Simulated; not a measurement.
```cif
data_al
_symmetry_space_group_name_H-M 'P 1'
_symmetry_Int_Tables_number 1
_cell_length_a 14.8800
_cell_length_b 18.2270
_cell_length_c 2.7253
_cell_angle_alpha 90.000
_cell_angle_beta 90.000
_cell_angle_gamma 90.000
_cell_volume 739.14
loop_
_atom_site_label
_atom_site_type_symbol
_atom_site_fract_x
_atom_site_fract_y
_atom_site_fract_z
_atom_site_occupancy
Al1 Al 0.22325 0.34440 0.00000 1
Al2 Al 0.22151 0.50000 0.00000 1
Al3 Al 0.50000 0.34480 0.00000 1
Al4 Al 0.50000 0.19308 0.00000 1
Al5 Al 0.50000 0.50000 0.00000 1
Al6 Al 0.77675 0.34440 0.00000 1
Al7 Al 0.77849 0.50000 0.00000 1
Al8 Al 0.35626 0.26497 0.50000 1
Al9 Al 0.36160 0.42125 0.50000 1
Al10 Al 0.36160 0.57874 0.50000 1
Al11 Al 0.35626 0.73502 0.50000 1
Al12 Al 0.64374 0.26497 0.50000 1
Al13 Al 0.63840 0.42125 0.50000 1
Al14 Al 0.63840 0.57874 0.50000 1
Al15 Al 0.64374 0.73502 0.50000 1
Al16 Al 0.22325 0.65559 0.00000 1
Al17 Al 0.50000 0.65519 0.00000 1
Al18 Al 0.50000 0.80691 0.00000 1
Al19 Al 0.77675 0.65559 0.00000 1
_calc_subject 'Al wire along [110], 19 atoms a period: bands along the axis'
_calc_method 'DFT PBE, plane waves, PAW; relaxation of a wire's period; PAW set soft_1 (and 1 further level or step)'
_calc_program 'unnamed code'
_calc_settings_of_one_run 'cutoff 420 eV, 1×1×29 k-mesh, Fermi-Dirac occupations, smearing width 0.05 eV, PAW set soft 1'
_calc_cost '2 runs, 80 s in all on 4 threads of Arm Neoverse V2, shared host (the runs of this entry)'
_calc_notes 'Values taken over the cell’s volume include its vacuum.'
_calc_cell_length_pbe '2.725 Å'
_calc_ballistic_conductance_by_band_crossings_a_lower_bound_pbe '21 G₀'
```

[Logs are printed without paths, hosts, clocks, repeated set-up lines and the standing remarks that a program may print on its own settings, such as how far it seeks lower states.]

[Hosts, paths, dates, database ids (printed as entryN), source tags and the programs' standing remarks are cut or masked in the printed files.]
